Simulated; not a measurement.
# Cl-CC-Cl chair monolayer in a perpendicular field

Aim: how the Cl-CC-Cl chair monolayer screens a field along its normal, and what the field does to its bands. A positive field points along +c.

Method: plane-wave DFT, PBEsol-D3(BJ), built-in PAW, in the first sound run; inputs show where later runs differ.

Most raw output is cut from this account.

In doubt: Bader basins on short bonds can need a finer grid (steps 3, 8), which would bear on Bader charges.

## (1) The starting structure

The cell holds 4 atoms: 2 Cl and 2 C. Cell: a = 2.508 Å, b = 2.508 Å, c = 22.067 Å, α = 90.0°, β = 90.0°, γ = 120.0°. Vacuum lies along c.

## (2) Relaxation

The starting cell is a guess, so the in-plane lattice and the atoms are relaxed first, with the slab cut off from its images along the normal. The program lengthens the vector along the normal by itself, so c and the volume that it reports differ from the typed ones.

The input, input.yaml:

```yaml
crystal:
  lattice:
    - [2.508, 0.0, 0.0]
    - [-1.254, 2.1719917127, 0.0]
    - [0.0, 0.0, 22.0666666667]
  atoms:
    - { symbol: Cl, position: [0.6666666667, 0.3333333333, 0.4078549849] }
    - { symbol: C, position: [0.6666666667, 0.3333333333, 0.4885196375] }
    - { symbol: C, position: [0.3333333333, 0.6666666667, 0.5114803625] }
    - { symbol: Cl, position: [0.3333333333, 0.6666666667, 0.5921450151] }
  periodic: [true, true, false]
kpoints:
  mp_grid: { grid: [18, 18, 1] }
hamiltonian:
  xc: pbesol
  dispersion: d3bj
scf:
  occupations: { method: fermi_dirac, width: 0.05 }
  convergence: { dr2_threshold: 1.0e-09 }
relax:
  f_tol: 0.004
  max_steps: 90
  cell: {}
output:
  write_potential: true
  write_density: true
  volumetric_format: npy
```

Run with:

```bash
$ dft run input.yaml --threads 2 --pin off --max-ram 3072MiB --backend cpu --events-out ev --progress --plain --runs-dir out
```

It took 96 s on 2 threads of Arm Neoverse N1, shared host; peak memory 0.49 GiB; 2.6 min of CPU time.

Relaxation path:

```
step  energy less that of the first step (eV)  largest force component (eV/Å)  volume (Å³)
   1                                   0.0000                          2.0451       173.95
   2                                  -1.2393                          0.8074       191.33
   3                                  -1.8603                          1.1015       209.53
   4                                  -2.0316                          1.0196       224.76
   5                                  -2.0527                          0.4786       224.65
   6                                  -2.0631                          0.0274       223.81
   7                                  -2.0633                          0.0142       223.52
   8                                  -2.0633                          0.0001       223.52
  9*                                  -2.1459                          0.0246       223.52
  10                                  -2.1490                          0.0017       225.91
  11                                  -2.1490                          0.0002       226.17
 12*                                  -2.1498                          0.0001       226.17
```

Relaxation steps marked * repeat the geometry before them on a plane-wave basis chosen anew for their cell, so energy and pressure can jump there.

The run keeps the 12 symmetry operations that it works with, so distortions that break them were not tested.

```
cell as run  before  after   change
      a (Å)   2.508  2.860  +14.0 %
      b (Å)   2.508  2.860  +14.0 %
```

The atoms that moved most (Å, along periodic axes as changes of fractional coordinates times the final cell, across vacuum about the mean position):

```
atom     dx     dy      dz  length
 Cl4  0.000  0.000  -0.040   0.040
 Cl1  0.000  0.000   0.040   0.040
```

Final coordinates:

```xyz
4
Lattice="2.8598 0.0000 0.0000 -1.4299 2.4766 0.0000 0.0000 0.0000 31.9333" Properties=species:S:1:pos:R:3
Cl    1.4299    0.8255    9.0404
C     1.4299    0.8255   10.7842
C     0.0000    1.6511   11.2824
Cl    0.0000    1.6511   13.0262
```

The lattice constant a goes from 2.508 to 2.860 Å.

## (3) Atoms held, field 0

A sawtooth potential applies the field, turning back in the middle of the vacuum. With the dipole correction the typed value is the field outside the slab. The induced dipole is small, so the SCF threshold is tight.

The cell differs from the one that the last finished run ended in (c 31.933 → 21.986 Å).

The input, input.yaml:

```yaml
crystal:
  lattice:
    - [2.8597829194, 0.0, 0.0]
    - [-1.4298914597, 2.4766446576, 0.0]
    - [0.0, 0.0, 21.9858043131]
  atoms:
    - { symbol: Cl, position: [0.6666666667, 0.3333333333, 0.4093550489] }
    - { symbol: C, position: [0.6666666667, 0.3333333333, 0.4886703482] }
    - { symbol: C, position: [0.3333333333, 0.6666666667, 0.5113296518] }
    - { symbol: Cl, position: [0.3333333333, 0.6666666667, 0.5906449511] }
kpoints:
  mp_grid: { grid: [24, 24, 1] }
  band_path:
    path: [[0, 0, 0], [0.5, 0, 0], [0.33333333, 0.33333333, 0], [0, 0, 0]]
    npoints: 16
hamiltonian:
  xc: pbesol
  dispersion: d3bj
scf:
  occupations: { method: fermi_dirac, width: 0.05 }
  convergence: { dr2_threshold: 1.0e-10 }
efield:
  axis: 3
  dipole_correction: true
  ramp_position: 0.97
  ramp_width: 0.06
  amplitude: 0
output:
  dos: { projected: true, e_range: [-6, 5] }
  bader: true
  write_potential: true
  write_density: true
  volumetric_format: npy
  elf: true
```

The job ended after 76 s (2 threads; peak memory 0.44 GiB; 100 s of CPU time).

This step gave:

```yaml
dipole_along_the_normal: -4.11e-8 e·Å
gap_along_the_path: 1.317 eV
smallest_direct_gap_along_the_path: 1.317 eV
ionisation_energy_upper_face: 3.648 eV
electron_affinity_upper_face: 2.332 eV
gap_the_smaller_of_path_and_mesh: 1.317 eV
```

Running mean over a fixed 2.8 Å (it still follows the layers) of the planar mean; the ramp of the sawtooth is left out. Table of electron's electrostatic potential energy less the Fermi level by z:

```
z (Å)  electron's electrostatic potential energy less the Fermi level (eV)
  3.0                                                                 2.97
  3.5                                                                 2.97
  4.0                                                                 2.97
  4.5                                                                 2.97
  5.0                                                                 2.97
  5.5                                                                 2.97
  6.0                                                                 2.96
  6.5                                                                 2.87
  7.0                                                                 2.29
  7.5                                                                0.206
  8.0                                                                -2.40
  8.5                                                                -3.84
  9.0                                                                -5.06
  9.5                                                                -7.90
 10.0                                                                -10.3
 10.5                                                                -9.63
 11.0                                                                -8.42
 11.5                                                                -9.68
 12.0                                                                -10.3
 12.5                                                                -7.80
 13.0                                                                -5.00
 13.5                                                                -3.81
 14.0                                                                -2.34
 14.5                                                                0.283
 15.0                                                                 2.32
 15.5                                                                 2.88
 16.0                                                                 2.96
 16.5                                                                 2.97
 17.0                                                                 2.97
 17.5                                                                 2.97
 18.0                                                                 2.97
 18.5                                                                 2.97
 19.0                                                                 2.97
```

The density of states has structure finer than the step of the table below, so its rows give means over 0.25 eV, whole bins alone (the curve runs from -6 to 2.63 eV). Peaks (eV: height): -5.560: 2.67, -3.190: 2.23, -2.090: 2.28, 1.090: 1.56, 1.390: 1.77, 1.860: 2.10, 2.300: 2.56.

The density of states by energy, zero at the Fermi level of the run, which the smearing sets inside the gap; means over each step:

```
energy (eV)  density of states (states/eV a cell)
      -5.75                                  2.06
      -5.50                                  1.99
      -5.25                                  1.43
      -5.00                                  1.24
      -4.75                                  1.23
      -4.50                                  1.18
      -4.25                                  1.20
      -4.00                                  1.23
      -3.75                                  1.31
      -3.50                                  1.44
      -3.25                                  1.87
      -3.00                                  1.64
      -2.75                                  1.50
      -2.50                                  1.49
      -2.25                                  1.64
      -2.00                                  1.69
      -1.75                                 0.852
      -1.50                                 0.698
      -1.25                                 0.605
      -1.00                                 0.542
      -0.75                                 0.373
      -0.50                                     0
      -0.25                                     0
       0.00                                     0
       0.25                                     0
       0.50                                4.0e-5
       0.75                                 0.275
       1.00                                  1.06
       1.25                                  1.31
       1.50                                  1.32
       1.75                                  1.62
       2.00                                  1.63
       2.25                                  2.17
       2.50                                  1.99
```

Projected DOS per atom over height of the atomic layer and energy from the Fermi level. Layers: Cl C C Cl from below.

Ten even steps from '0' (0.000 states/eV) to '9' (0.807 states/eV), each cell a mean:
```
3663
2662
1551
1551
1221
0000
0000
0000
1001
3003
3003
6006
9119
8008
9009
8008
7007
6006
6006
6006
8228
9339
```
Columns: height of the atomic layer (Å) from 9 to 13.0 (not evenly spaced); rows upwards: energy from the Fermi level (eV) from -5.96 to 2.59.

The electronic bands at the labelled points (eV, zero at the Fermi level of the run, which the smearing sets inside the gap):

```
  point  band 8  band 9  band 10  band 11  band 12  band 13  band 14  band 15
      Γ   -1.95   -1.95    -0.67    -0.67     0.64     1.25     2.10     3.01
halfway   -4.66   -3.95    -2.57    -1.43     1.35     1.77     2.81     4.47
      M   -6.47   -6.23    -3.17    -2.07     0.94     2.76     2.97     4.97
halfway   -6.33   -6.15    -4.35    -3.43     2.82     3.00     3.30     4.84
      K   -6.53   -5.35    -5.35    -5.12     3.30     3.30     4.24     5.91
halfway   -4.66   -4.65    -3.06    -2.29     2.04     2.44     3.12     4.11
      Γ   -1.95   -1.95    -0.67    -0.67     0.64     1.25     2.10     3.01
```

Electrostatic potential energy in the ca plane at fractional y = 0.333, with atoms of Cl and C within 0.2 Å of it. With pseudopotentials it is smooth inside the atoms' cores, unlike the true potential.

Values in eV, 5 rows by 16 columns, each cell a mean:
```
  4   4   4   4   4   4  -9 -30 -14 -15   1   2   4   4   4   4
  4   4   4   4   4   3 -21 -47 -33 -33   2   4   4   4   4   4
  4   4   4   4   4   4  -9 -30 -14 -15   1   2   4   4   4   4
  4   4   4   4   4   4   3   0   0  -4  -2  -6   3   4   4   4
  4   4   4   4   4   4   3   0   0  -4  -2  -6   3   4   4   4
```
Columns run along c (16.0 Å, from fractional 0.09 to 0.81 of the cell; values clipped at the 3rd and 97th percentile), rows up along a (2.9 Å). Atoms in or near the plane, at fractional coordinates: Cl at (0.41, 0.67), C at (0.49, 0.67).

Valence density in the ca plane at fractional y = 0.333, with atoms of Cl and C within 0.2 Å of it. It is the smooth field of the valence electrons, not physical close to the nuclei.

Values in e/Å³, 5 rows by 16 columns, each cell a mean:
```
0.0 0.0 0.0 0.0 0.0 0.0 0.6 1.4 0.8 0.8 0.2 0.3 0.0 0.0 0.0 0.0
0.0 0.0 0.0 0.0 0.0 0.0 0.9 1.0 1.4 1.1 0.1 0.1 0.0 0.0 0.0 0.0
0.0 0.0 0.0 0.0 0.0 0.0 0.6 1.4 0.8 0.8 0.2 0.3 0.0 0.0 0.0 0.0
0.0 0.0 0.0 0.0 0.0 0.0 0.1 0.3 0.2 0.5 0.4 0.7 0.1 0.0 0.0 0.0
0.0 0.0 0.0 0.0 0.0 0.0 0.1 0.3 0.2 0.5 0.4 0.7 0.1 0.0 0.0 0.0
```
Columns run along c (16.0 Å, from fractional 0.09 to 0.81 of the cell), rows up along a (2.9 Å). Atoms in or near the plane, at fractional coordinates: Cl at (0.41, 0.67), C at (0.49, 0.67).

ELF in the ca plane at fractional y = 0.333, with atoms of Cl and C within 0.2 Å of it. It is the smooth field of the valence electrons, not physical close to the nuclei.

Ten even steps from '0' (0.00) to '9' (0.90), each cell a mean:
```
00000000000000014799985578731356521000000000
00000000000000014898678745630011100000000000
00000000000000015885369712530000000000000000
00000000000000014898778756730122100000000000
00000000000000003799975478731467631000000000
00000000000000001256641257633699963000000000
00000000000000000011110136534799973100000000
00000000000000001367752257633699862000000000
```
Columns run along c (16.0 Å, from fractional 0.09 to 0.81 of the cell), rows up along a (2.9 Å). Atoms in or near the plane, at fractional coordinates: Cl at (0.41, 0.67), C at (0.49, 0.67).

The gap is 1.32 eV, with the valence edge 3.65 eV and the conduction edge 2.33 eV under the upper vacuum level.

## (4) Single point, field 0.1 V/Å

input.yaml, as its differences from that of step 3:

```diff
@@ -26,6 +26,4 @@
   ramp_width: 0.06
-  amplitude: 0
+  amplitude: 0.1
 output:
-  dos: { projected: true, e_range: [-6, 5] }
-  bader: true
   write_potential: true
@@ -33,2 +31 @@
   volumetric_format: npy
-  elf: true
```

The job ended after 45 s (2 threads; peak memory 0.42 GiB; 56 s of CPU time).

The dipole is 0.0214 e·Å, and the gap 1.313 eV.

## (5) Single point, field -0.1 V/Å

input.yaml, as its differences from that of step 4:

```diff
@@ -26,3 +26,3 @@
   ramp_width: 0.06
-  amplitude: 0.1
+  amplitude: -0.1
 output:
```

Wall time 37 s (2 threads); peak memory 0.42 GiB; 56 s of CPU time.

The dipole is -0.0214 e·Å, and the gap 1.313 eV.

## (6) Atoms held, field 0.2 V/Å

input.yaml, as its differences from that of step 5:

```diff
@@ -26,3 +26,3 @@
   ramp_width: 0.06
-  amplitude: -0.1
+  amplitude: 0.2
 output:
```

It took 29 s on 2 threads; peak memory 0.42 GiB; 56 s of CPU time.

The dipole is 0.0427 e·Å, and the gap 1.302 eV.

## (7) Atoms held, field -0.2 V/Å

input.yaml, as its differences from that of step 6:

```diff
@@ -26,3 +26,3 @@
   ramp_width: 0.06
-  amplitude: 0.2
+  amplitude: -0.2
 output:
```

Wall time 30 s (2 threads); peak memory 0.42 GiB; 59 s of CPU time.

The dipole is -0.0428 e·Å, and the gap 1.302 eV.

## (8) Single point, field 0.35 V/Å

input.yaml, as its differences from that of step 7:

```diff
@@ -26,4 +26,6 @@
   ramp_width: 0.06
-  amplitude: -0.2
+  amplitude: 0.35
 output:
+  dos: { projected: true, e_range: [-6, 5] }
+  bader: true
   write_potential: true
@@ -31 +33,2 @@
   volumetric_format: npy
+  elf: true
```

Wall time 55 s (2 threads); peak memory 0.43 GiB.

The dipole is 0.0748 e·Å, and the gap 1.264 eV.

## (9) Response, atoms held

This step: plane-wave DFT, PBEsol-D3(BJ), built-in PAW; response to a field along the normal, atoms held.

The dipoles give the slope, and the difference of two potentials shows where the field is screened.

Numbers from this step:

```yaml
equivalent_conductor_thickness_p_eps_0ae: 5.460 Å
distance_between_the_outer_atoms: 3.986 Å
```

Table of dipole of the cell by applied field:

```
applied field (V/Å)  dipole of the cell (e·Å)
             -0.200                   -0.0428
             -0.100                   -0.0214
              0.000                         0
              0.100                    0.0214
              0.200                    0.0427
              0.350                    0.0748
```

Local field over the applied field, running mean. From the potentials at -0.1 and 0.1 V/Å; running mean over 2.5 Å. The local field over applied field by z:

```
z (Å)  local field over applied field
  4.5                           1.000
  5.0                           0.999
  5.5                           0.997
  6.0                           0.989
  6.5                           0.960
  7.0                           0.878
  7.5                           0.719
  8.0                           0.530
  8.5                           0.354
  9.0                           0.211
  9.5                           0.125
 10.0                          0.0893
 10.5                           0.113
 11.0                           0.125
 11.5                           0.112
 12.0                          0.0891
 12.5                           0.127
 13.0                           0.215
 13.5                           0.358
 14.0                           0.535
 14.5                           0.725
 15.0                           0.881
 15.5                           0.961
 16.0                           0.989
 16.5                           0.997
 17.0                           0.999
 17.5                           1.000
```

Electrons, planar mean, per unit field. Induced electron density against z:

```
z (Å)  induced electron density (e/Å³ per V/Å)
  4.5                                   6.7e-7
  5.0                                   2.6e-6
  5.5                                   1.0e-5
  6.0                                   3.9e-5
  6.5                                   1.5e-4
  7.0                                   5.5e-4
  7.5                                  0.00179
  8.0                                  0.00417
  8.5                                  0.00393
  9.0                                  -3.4e-4
  9.5                                  -2.4e-4
 10.0                                 -0.00113
 10.5                                  0.00136
 11.0                                  -1.2e-4
 11.5                                 -0.00121
 12.0                                  0.00114
 12.5                                   2.5e-4
 13.0                                   2.6e-4
 13.5                                 -0.00400
 14.0                                 -0.00411
 14.5                                 -0.00173
 15.0                                  -5.3e-4
 15.5                                  -1.4e-4
 16.0                                  -3.8e-5
 16.5                                  -9.7e-6
 17.0                                  -2.4e-6
 17.5                                  -6.5e-7
```

The smaller of the gaps on the path and on the k-mesh, counted as 0 under 0.03 eV. The gap by applied field:

```
applied field (V/Å)  gap (eV)
             -0.200      1.30
             -0.100      1.31
              0.000      1.32
              0.100      1.31
              0.200      1.30
              0.350      1.26
```

By hand: between -0.1 and 0.1 V/Å the dipole changes by 0.04275 e·Å, a slope of 0.2137 e·Å²/V. A perfect conductor of thickness t has p = ε₀AEt, so t = 180.95 × 0.2137 / 7.083 = 5.46 Å (e/ε₀ = 180.95 V·Å, A in Å²).

The induced dipole is that of a conductor 5.46 Å thick.

[end of part 1 of 2]

[Logs are printed without paths, hosts, clocks, repeated set-up lines and the standing remarks that a program may print on its own settings, such as how far it seeks lower states.]

[Hosts, paths, dates, database ids (printed as entryN), source tags and the programs' standing remarks are cut or masked in the printed files.]

[Maps of the electrostatic potential energy from the program leave out the sawtooth potential of an applied field or a dipole correction, so their vacuum need not be flat; planar profiles and work functions include it.]

[The density of states shown here was stored with 400 of the rows of the run's finer table, so its peaks can read low, often by over a quarter, or be missed, and its means over a window can be off by a tenth or more.]
